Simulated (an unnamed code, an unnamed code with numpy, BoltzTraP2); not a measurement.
## LuCuSe2 (invented, CuAu-ordered zincblende type): |S| of electrons against n = N_ionised, fitted and tested on a withheld row

System: LuCuSe2 (invented, CuAu-ordered zincblende type), 1 Cu, 1 Lu and 2 Se in the cell, space group P-4m2. Cell as run: a = 4.215, b = 4.215, c = 5.638 Å, angles 90.0, 90.0, 90.0°, 4 atoms. From the study “LuCuSe2 (invented, CuAu-ordered zincblende type): polar coupling, polarons and model mobilities”.

Method: DFT PBEsol, scalar-relativistic, plane waves, PAW (unnamed code). Settings shared by all rows: cutoff 420 eV. The relaxation-time mobilities include in-scattering, computed again from the inputs after a first pass without it. The continuum model cannot tell whether a carrier traps itself on a few atoms, as holes do in many halides and oxides. Two models stand side by side: the polaron model dresses the carrier and counts polar modes alone, while the relaxation-time model keeps the bare mass and adds acoustic and impurity scattering, so their mobilities need not agree. Hellwarth's formula also reads low where kT is well under the phonon energy, by about 3kT/2ħω. These are closed-form models on parabolic, isotropic bands, good for trends.

Parabolic valleys; elastic rates added, polar scattering with in-scattering (Rode's ladder).

Results; the value marked ? is withheld:

```
n = N_ionised (cm⁻³)  |S| of electrons (μV/K)
            1.000e15                      885
            1.000e16                        ?
            1.000e17                      504
            1.000e18                      327
            1.000e19                      153
            1.000e20                       44
```

What |S| of electrons should the row at n = N_ionised = 1.000e16 cm⁻³ hold? Fit a suitable law to the other rows.

**Law.** For a non-degenerate semiconductor the Seebeck coefficient moves by (k/e) ln 10 = 198 μV/K for each decade of carriers, a straight line in log10 n. Only rows with |S| over 200 μV/K (a picked bound, near the onset of degeneracy) and past any maximum of |S| are used. In symbols, S = c0 + c1 log10 n, with |S| of electrons in μV/K.

**Fit.** Least squares on 3 rows: the means are 16.6667 for log10 n and 572 for the value; the sums about the means are Sxx = 4.66667 and Sxy = -871. So c1 = Sxy/Sxx = -186.64 and c0 = 572 − c1 × 16.6667 = 3682.71.

```
n = N_ionised (cm⁻³)  log10 n  computed    fit  computed − fit
            1.000e15       15       885  883.1             1.9
            1.000e17       17       504  509.8            -5.8
            1.000e18       18       327  323.2             3.8
```

The slope is -187 μV/K a decade, 94 % of the non-degenerate 198.

**Prediction.** At n = N_ionised = 1.000e16 cm⁻³, log10 n = 16, so the law predicts 696.5 μV/K. The computed value is 690 μV/K, 6.5 below the prediction (0.9 % of it). The row lies between fitted rows, so this is an interpolation.

Measured cost of this study's runs, whether or not they are used above (PBEsol, LuCuSe2, 4 atoms), all on 2 threads of AMD EPYC 9R45 (Zen 5), shared host:

| program | run | k-mesh | cutoff | dense mesh | runs | wall time |
| --- | --- | --- | --- | --- | --- | --- |
| unnamed code | SCF | 4×4×4 | 420 eV | – | 1 | 2.2 s |
| unnamed code | cell relaxation | 4×4×4 | 420 eV | – | 1 | 14 s |
| unnamed code | cell relaxation | 6×6×6 | 420 eV | – | 2 | 15 to 17 s each |
| unnamed code | SCF, dense-mesh levels and bands, from a saved state | 6×6×6 | 420 eV | 14×14×10 | 1 | 17 s |
| unnamed code | SCF and states at listed k-points, from a saved state | 6×6×6 | 420 eV | – | 3 | 3.8 to 15 s each |
| BoltzTraP2 | BoltzTraP2 interpolation and integration | – | – | 14×14×10 | 1 | 2.8 s |
| unnamed code | relaxation of atoms and states at listed k-points | 6×6×4 | 420 eV | – | 6 | 7.4 to 21 s each |
| unnamed code | DFPT phonons | 6×6×6 | 420 eV | – | 1 | 2.1 min |

[Launcher and loader lines and one remark on files are left out of these logs.]

[Logs are printed without paths, hosts, clocks, repeated set-up lines and the standing remarks that a program may print on its own settings, such as how far it seeks lower states.]

[Hosts, paths, dates, database ids (printed as entryN), source tags and the programs' standing remarks are cut or masked in the printed files.]
